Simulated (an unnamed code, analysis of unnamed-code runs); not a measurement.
**What V_P adds to the absorption of BP (F-43m)**

Aim: the independent-particle absorption of cells with V_P in several charge states. Model: a cell of 64 host atoms with 1 P taken out, relaxed beforehand.

Method: plane-wave PAW DFT, r2SCAN; independent-particle dielectric function of a defect supercell, in the unnamed code.

## Step 1: Set-up

The cell holds 63 atoms: 32 B and 31 P. Its edges and angles: a = 9.073 Å, b = 9.073 Å, c = 9.073 Å, α = 90.0°, β = 90.0°, γ = 90.0°. It derives from BP (space group F-43m). Nearest the centre at fractional (0.375, 0.375, 0.375): B33 at 2.16 Å, B18 at 2.16 Å, B11 at 2.18 Å, B56 at 2.18 Å, P7 at 3.18 Å, P6 at 3.18 Å, P37 at 3.18 Å, P22 at 3.19 Å.

The cell's shortest repeat is 9.1 Å.

## Step 2: The defect cell, charge 0, moment 1

Transitions between the cell's levels are summed on a mesh, with many empty bands, at the relaxed structure of each charge.

File abs.q0_M1/input.yaml:

```yaml
crystal:
  lattice:
    - [9.07280782, 0.0, 0.0]
    - [0.0, 0.0, -9.07280782]
    - [0.0, 9.07280782, 0.0]
  atoms:
    - { symbol: B, position: [0.00016168983, 0.00048733188, 0.00059654068] }
    - { symbol: B, position: [0.00012886137, 0.25009002119, 0.25151457697] }
    - { symbol: B, position: [0.24976457527, 0.00045194258, 0.25151542108] }
    - { symbol: B, position: [0.25046971595, 0.25080043131, 0.00084447428] }
    - { symbol: P, position: [0.12476699697, 0.12509221075, 0.37652991077] }
    - { symbol: P, position: [0.12640490153, 0.37365717067, 0.12764264079] }
    - { symbol: P, position: [0.3733203843, 0.12673479918, 0.12764440985] }
    - { symbol: B, position: [-0.00091112688, -0.00059200002, 0.50022653727] }
    - { symbol: B, position: [-0.00016576247, 0.2502862316, 0.75103465588] }
    - { symbol: B, position: [0.24996023714, 0.00016552239, 0.75103721949] }
    - { symbol: B, position: [0.23613356961, 0.23646176196, 0.51281463814] }
    - { symbol: P, position: [0.12530736807, 0.12563960895, 0.8758745969] }
    - { symbol: P, position: [0.12617164386, 0.3752347051, 0.62462147704] }
    - { symbol: P, position: [0.37490583021, 0.12649801843, 0.62461937982] }
    - { symbol: P, position: [0.37514083396, 0.37546860102, 0.87549336211] }
    - { symbol: B, position: [0.00022183383, 0.50058276231, 0.00043946997] }
    - { symbol: B, position: [0.00023437936, 0.75036822386, 0.24976585774] }
    - { symbol: B, position: [0.23764051192, 0.51298177459, 0.23820805942] }
    - { symbol: B, position: [0.25001903943, 0.75036810946, 0.00045357468] }
    - { symbol: P, position: [0.12663642726, 0.62397647061, 0.3780096133] }
    - { symbol: P, position: [0.12554829716, 0.87539496553, 0.12585343142] }
    - { symbol: P, position: [0.37695592454, 0.62420193413, 0.12763975725] }
    - { symbol: P, position: [0.37514536623, 0.87546871359, 0.37577835648] }
    - { symbol: B, position: [8.062617e-05, 0.49958201043, 0.50083394293] }
    - { symbol: B, position: [0.00065245049, 0.74996335555, 0.75034543956] }
    - { symbol: B, position: [0.25088782455, 0.4997276805, 0.75004249017] }
    - { symbol: B, position: [0.25102802661, 0.75053314597, 0.5008403443] }
    - { symbol: P, position: [0.12589310591, 0.62470855596, 0.87556809189] }
    - { symbol: P, position: [0.12534391916, 0.87539443759, 0.6254053984] }
    - { symbol: P, position: [0.37537380281, 0.62441981522, 0.62460390445] }
    - { symbol: P, position: [0.37513135913, 0.87545643074, 0.8763988791] }
    - { symbol: B, position: [0.50025866295, 0.00055297589, 0.00044842157] }
    - { symbol: B, position: [0.51265467953, 0.23796342967, 0.23821453411] }
    - { symbol: B, position: [0.75005123039, 0.00055193329, 0.24976880557] }
    - { symbol: B, position: [0.75004247346, 0.25034230875, 0.00044821946] }
    - { symbol: P, position: [0.62365240956, 0.12695484121, 0.3780053519] }
    - { symbol: P, position: [0.62387454339, 0.37727903355, 0.12763924734] }
    - { symbol: P, position: [0.87506884756, 0.12587472638, 0.12585363043] }
    - { symbol: P, position: [0.87514528227, 0.37546752203, 0.37577650015] }
    - { symbol: B, position: [0.49926043175, 0.0004048565, 0.50083505187] }
    - { symbol: B, position: [0.49940134388, 0.25121078825, 0.75004329583] }
    - { symbol: B, position: [0.74963786424, 0.00097510853, 0.75034692976] }
    - { symbol: B, position: [0.75021028145, 0.25134661935, 0.50083775424] }
    - { symbol: P, position: [0.62438046656, 0.12621771498, 0.87557097321] }
    - { symbol: P, position: [0.6240950884, 0.37569288918, 0.6246020289] }
    - { symbol: P, position: [0.87507071394, 0.12566358365, 0.62540314295] }
    - { symbol: P, position: [0.87512167498, 0.37546016973, 0.87640041027] }
    - { symbol: B, position: [0.49981060417, 0.50013608033, 0.00083494796] }
    - { symbol: B, position: [0.50052426366, 0.7504853086, 0.25151164268] }
    - { symbol: B, position: [0.75016351179, 0.50084869068, 0.25150961068] }
    - { symbol: B, position: [0.75012207694, 0.7504484123, 0.00058977154] }
    - { symbol: P, position: [0.62549710191, 0.62581895863, 0.37652205032] }
    - { symbol: P, position: [0.62473591656, 0.87554096695, 0.12584982827] }
    - { symbol: P, position: [0.87521582802, 0.62505921665, 0.12584533537] }
    - { symbol: P, position: [0.87512608451, 0.87544761271, 0.37531811593] }
    - { symbol: B, position: [0.51403837737, 0.5143585216, 0.51269973728] }
    - { symbol: B, position: [0.50033371037, 0.75077092625, 0.75102972514] }
    - { symbol: B, position: [0.75043877386, 0.50065780428, 0.75102614644] }
    - { symbol: B, position: [0.75117076627, 0.75149740457, 0.50024410824] }
    - { symbol: P, position: [0.6249737309, 0.62529859926, 0.8758651874] }
    - { symbol: P, position: [0.6249427296, 0.87554284278, 0.62540898322] }
    - { symbol: P, position: [0.87521761078, 0.62526674655, 0.6254070374] }
    - { symbol: P, position: [0.87514123163, 0.87546573701, 0.87530788162] }
  host:
    repeats: [2, 2, 2]
    atoms:
      - { symbol: B, position: [0.0, 0.0, 0.0] }
      - { symbol: B, position: [0.0, 0.5, 0.5] }
      # ... 6 more atoms of the perfect host
basis:
  ecutwfc: 500
  xc_grid: 2
hamiltonian:
  xc: r2scan
kpoints:
  mp_grid: { grid: [1, 1, 1] }
magnetization:
  spin_polarized: true
  initial_magnetization: 1
  spin_locking: { lock_magnetization: hard }
scf:
  occupations: { method: fermi_dirac, width: 0.01 }
  max_iter: 60
  n_extra_bands: 138
output:
  optics:
    e_range: [0.0, 8.0]
    de: 0.025
    sigma: 0.15
    kdotp_interpolation: "off"
    nscf_kmesh: { grid: [2, 2, 2] }
checkpoint:
  read: "../q0_M1.relax_smeared.run"
```

Started as:

```console
dft run input.yaml --threads 4 --pin off --max-ram 7536MiB --backend cpu --events-out ev --progress --plain --runs-dir out
```

Numbers of over 12 decimals in the logs are rounded to 6 here.

Output:

```text
[... repeated set-up lines and file paths are left out, and long positions are rounded to six places ...]
Warning: the atoms were moved onto the symmetric positions of the space group found under crystal.symmetry.tolerance 1.0e-5 (fractional; [...]
Warning: This run holds its total moment fixed (magnetization.spin_locking.lock_magnetization: hard) and mixes its density by anderson or broyden (scf.mixing.algorithm, typed or taken by auto). [...]
Warning: checkpoint.read: the run can stay near the saved state's solution: 50 site(s) moved relative to the saved geometry (max |Δs| = 5.884e-6 fractional); [...]
scf.n_extra_bands = 138 over 126 filled bands (N_el = 251.0): the run solves 264 bands
Engine: dft, aarch64-unknown-linux-gnu
Pseudopotentials: kind: paw
Pseudopotential: B, paw, valence charge 3, recommended cutoff 500 eV (meta_gga), B.paw
Pseudopotential: P, paw, valence charge 5, recommended cutoff 500 eV (meta_gga), P.paw
Functional definition: r2SCAN
  parameter k0 = 0.174
  parameter k1 = 0.065
  parameter a1 = 4.9479
  exchange = r2scan_x(k0 = k0, k1 = k1, a1 = a1)
  correlation = r2scan_c
Crystal: 63 atoms, lattice volume = 746.836 Å³
Basis set: ecut = 500 eV, 18949 PW (Γ), exchange–correlation on 144×144×144 points (8 copies of the dense FFT grid, shifted against one another)
Bands: 264, of which v1, the nominal top of the filled ones, is band 126 counted from 1 (125 counted from 0)
Symmetry: 2 space group operations
Space group: Cm (ITA 8), of the structure as read, at distance tolerance 9.1e-5 Å
Magnetic group: BNS 8.32 (UNI 39), of the structure as read, at distance tolerance 9.1e-5 Å
k-points: 1
Non-local potential: B, projectors of the file, l = 0: 2, l = 1: 2, l = 2: 1
Non-local potential: P, projectors of the file, l = 0: 2, l = 1: 2, l = 2: 2
PAW form: soft (Blöchl's): semilocal exchange-correlation on the pseudo side does not see the compensation charge
PAW frozen core: B, regenerated for the run's functional (the file was generated under x = pbe(κ = 0.804, μ = 0.219515), c = pbe(β = 0.066725))
PAW frozen core: P, regenerated for the run's functional (the file was generated under x = pbe(κ = 0.804, μ = 0.219515), c = pbe(β = 0.066725))
PAW one-centre angular grid: B, 302 points (default); XC on 160 Gauss nodes
PAW one-centre angular grid: P, 302 points (default); XC on 160 Gauss nodes
Initial density: read from a saved state, or passed on in memory by an earlier SCF of this step, an earlier step, the calling program or the single point that the run made first, carried with its atoms to this geometry
Starting moments: Σ|m| = 1 μB on 63 of 63 sites; this step starts from the density that it was given
Initial wavefunctions: pseudopotential atomic-orbital guess
Functional: x = r2scan, c = r2scan; τ floored in thin density (d = 2e-4 eV/Å³)
iter 1 solved again at ethr=4.43e-8 eV; its pass at ethr=3.10e-3 eV (dr2=1.11e-4 eV) is discarded
SCF iter   1: F=—  HF=-28563.415877 eV  |F-HF|=—  |Δ(HF+E_count)|=         —  Δρ=4.38e-7 (↑4.38e-7 ↓4.09e-7)  dr2=1.90e-9  dr2_τ=1.52e-8  dr2_m=7.51e-10  M=1.000 μB ∫|m|=1.900 μB  β_m=1.20  ethr=4.43e-8  ⟨swp⟩=10.5  Hψ=5488  notcnv=0  defer=4
eigensolver tolerance schedule: the retry pair's looser diagonalisation over-reported the residual by 58541.56 of it (diagonalisation noise at 5.09 of the residual, at the tolerance the schedule requests for it); [...]
preconditioner: auto → Resta (q_TF=auto, 2.275 Å⁻¹)  ε∞=3.4  [insulator: Δε(μ)=0.310 eV  Ē_g=13.793 eV  σ=0.010 eV  W_gap=1.00  n_scr=146 (ndim 8)  ℏωp=21.5 eV  f_vac=0.000  D(μ)=0.00/eV (n_scr^D=0)  ε∞_Penn≈3.4]
spin=Collinear: Resta preconditioning applied to the charge; magnetization (m = ρ↑ − ρ↓) channel mixes plain (no charge-response kernel on spin).
SCF iter   2: F=—  HF=-28563.416467 eV  |F-HF|=—  |Δ(HF+E_count)|=   5.90e-4  Δρ=2.41e-7 (↑2.41e-7 ↓1.98e-7)  dr2=1.17e-9  dr2_τ=1.31e-11  dr2_m=5.54e-11  M=1.000 μB ∫|m|=1.900 μB  β_m=1.20  ethr=1.00e-12  ⟨swp⟩=4.5  Hψ=1283  notcnv=0  defer=4  κ⁻¹=1.0e0(r=1)
SCF iter   3: F=—  HF=-28563.416467 eV  |F-HF|=—  |Δ(HF+E_count)|=  4.80e-10  Δρ=1.67e-7 (↑1.67e-7 ↓1.50e-7)  dr2=6.59e-10  dr2_τ=2.18e-12  dr2_m=4.20e-12  M=1.000 μB ∫|m|=1.900 μB  β_m=1.20  ethr=1.00e-12  ⟨swp⟩=2.0  Hψ=351  notcnv=0  defer=4  κ⁻¹=9.4e-3(r=2)
SCF iter   4: F=—  HF=-28563.416467 eV  |F-HF|=—  |Δ(HF+E_count)|=  3.31e-10  Δρ=8.23e-8 (↑7.09e-8 ↓8.23e-8)  dr2=1.40e-10  dr2_τ=8.10e-13  dr2_m=7.13e-12  M=1.000 μB ∫|m|=1.900 μB  β_m=1.20  ethr=1.00e-12  ⟨swp⟩=2.0  Hψ=352  notcnv=0  defer=4  κ⁻¹=4.0e-3(r=3)
SCF iter   5: F=—  HF=-28563.416467 eV  |F-HF|=—  |Δ(HF+E_count)|=  1.20e-10  Δρ=5.37e-8 (↑5.37e-8 ↓4.84e-8)  dr2=1.00e-10  dr2_τ=3.69e-13  dr2_m=3.91e-12  M=1.000 μB ∫|m|=1.900 μB  β_m=1.20  ethr=1.00e-12  ⟨swp⟩=1.5  Hψ=269  notcnv=0  defer=4  κ⁻¹=5.4e-4(r=4)
SCF iter   6: F=—  HF=-28563.416467 eV  |F-HF|=—  |Δ(HF+E_count)|=  2.18e-11  Δρ=3.35e-8 (↑3.35e-8 ↓3.23e-8)  dr2=3.00e-11  dr2_τ=1.30e-13  dr2_m=5.87e-13  M=1.000 μB ∫|m|=1.900 μB  β_m=1.20  ethr=1.00e-12  ⟨swp⟩=2.0  Hψ=348  notcnv=0  defer=4  κ⁻¹=2.7e-4(r=5)
SCF iter   7: F=—  HF=-28563.416467 eV  |F-HF|=—  |Δ(HF+E_count)|=  3.64e-11  Δρ=2.23e-8 (↑2.23e-8 ↓1.39e-8)  dr2=1.22e-11  dr2_τ=1.16e-13  dr2_m=1.19e-12  M=1.000 μB ∫|m|=1.900 μB  β_m=1.20  ethr=1.00e-12  ⟨swp⟩=1.0  Hψ=265  notcnv=0  defer=4  κ⁻¹=1.3e-4(r=6)
SCF iter   8: F=-28563.416467 eV  HF=-28563.416467 eV  |F-HF|=7.28e-12  |Δ(HF+E_count)|=  1.46e-11  Δρ=6.62e-9 (↑6.18e-9 ↓6.62e-9)  dr2=1.40e-12  dr2_τ=4.14e-15  dr2_m=4.36e-14  M=1.000 μB ∫|m|=1.900 μB  ethr=1.00e-12  ⟨swp⟩=15.5  Hψ=2762  notcnv=0
SCF 1 converged in 8 iterations: F = -28563.416467 eV  dr2 = 1.40e-12
[...]
this state was not tested for a lower state beside it, because the mixer in use, unlike msr1, does not test its closes by its own steps (another_mixer; see scf.mixing.algorithm and scf.lower_state_search)
NSCF: frozen V_eff on 6 k-points
SCF converged after 8 iterations
Magnetization: 1.0000 μB (126.0000 up, 125.0000 down)
Absolute magnetization: 1.9078 μB (∫|ρ↑−ρ↓|, with the PAW one-centre terms)
Spin contamination: 0.1203 ħ² per cell (⟨S²⟩ above its minimum at these occupations)
Per-site moments (μB) at R_I (Å): [(-0.000300776, 0.810326), (0.00314707, 0.807538), (0.00314707, 0.807538), [... 60 left out ...]
Free energy (F): -28563.416467 eV
Harris-Foulkes:  -28563.416467 eV  (|F-HF|=7.28e-12)
Internal energy: -28563.416467 eV  (E = F + TS)
E sigma→0 (E₀):  -28563.416467 eV
Entropy (-TS):   -0.000000 eV (-0.000 meV/atom)
Fermi energy:    10.203972 (↑ 10.243190, ↓ 9.513266) eV
--- Per-component energies (eV) ---
  E_band       = 542.060822
  E_kinetic    = 3828.664676
  E_local      = -2398.410633  (includes V_loc(G=0)·N_el)
  E_nonlocal   = 1379.443191
  E_hartree    = 650.491234
  E_xc         = -2854.225039
  E_vxc        = -3391.173858  (∫ρ·V_xc dr)
  E_paw        = -20411.366604  (= ΣΔE_a)
  E_vpaw       = -332.276056  (= ΣTr[D̂ρ^β])
  E_aug_tail   = -0.000033  (compensation charges beyond the density's cutoff)
  E_vtau       = 154.831065  (kinetic-family band-sum trace: ∫τ·v_τ [+ j·A + Jᵃ·Aᵃ] dr)
  E_ewald      = -8754.607008
  E_core_change = -3.406253  (= ΣΔE_core)
  E_smearing   = -0.000000  (= −TS)
  E_closure    = 0.000000  (closes the sum)
  Σ components = -28563.416467   (vs F -28563.416467, Δ=0.00e0)
--- Band table (eV) ---
  k-point 0 ↑: bands = ["-7.2828", "-5.7964", "-5.7856", "-5.7794", [... 256 left out ...] "20.7891", "20.7935", "21.5299", "21.5916"]
  k-point 0 ↓: bands = ["-7.2711", "-5.7940", "-5.7861", "-5.7694", [... 256 left out ...] "20.8479", "20.8843", "21.5816", "21.6164"]
```

Wall time 3.8 min (4 threads of Arm Neoverse V2, shared host); peak memory 5.1 GiB; 15 min of CPU time.

The column dr2 measures how far the density is from self-consistency, as an energy; F and HF (Harris–Foulkes) agree once it is small.

## Step 3: The defect cell, charge +1

The input abs.qp1/input.yaml repeats abs.q0_M1/input.yaml but for the atoms, which stand at this state's minimum, and these sections:

```yaml
total_charge: 1
checkpoint:
  read: "../qp1.relax_smeared.run"
```

Left out against it: magnetization.

Output:

```text
[...]
Warning: at least one further symmetry operation maps every atom of the structure, as the run holds it, onto an atom to within 1.40e-5 (fractional), and is not used: to satisfy it, and what else the atoms miss by up to 2.00e-5, twice [...]
[...]
Crystal: 63 atoms, lattice volume = 746.836 Å³
[...]
SCF 1 converged in 6 iterations: F = -28573.642509 eV  dr2 = 4.17e-12
[...]
NSCF: frozen V_eff on 6 k-points
SCF converged after 6 iterations
Free energy (F): -28573.642509 eV
[...]
Internal energy: -28573.642509 eV  (E = F + TS)
E sigma→0 (E₀):  -28573.642509 eV
Fermi energy:    9.541455 eV
[...]
--- Band table (eV) ---
[...]
```

It took 1.9 min on 4 threads; peak memory 4.6 GiB.

(Part 1 of 2 ends here.)

[Logs are printed without paths, hosts, clocks, repeated set-up lines and the standing remarks that a program may print on its own settings, such as how far it seeks lower states.]

[Hosts, paths, dates, database ids (printed as entryN), source tags and the programs' standing remarks are cut or masked in the printed files.]

[For some hosts the program warned that the k-mesh of the response run may be too coarse for force constants and the static dielectric constant; such warnings are not shown here.]
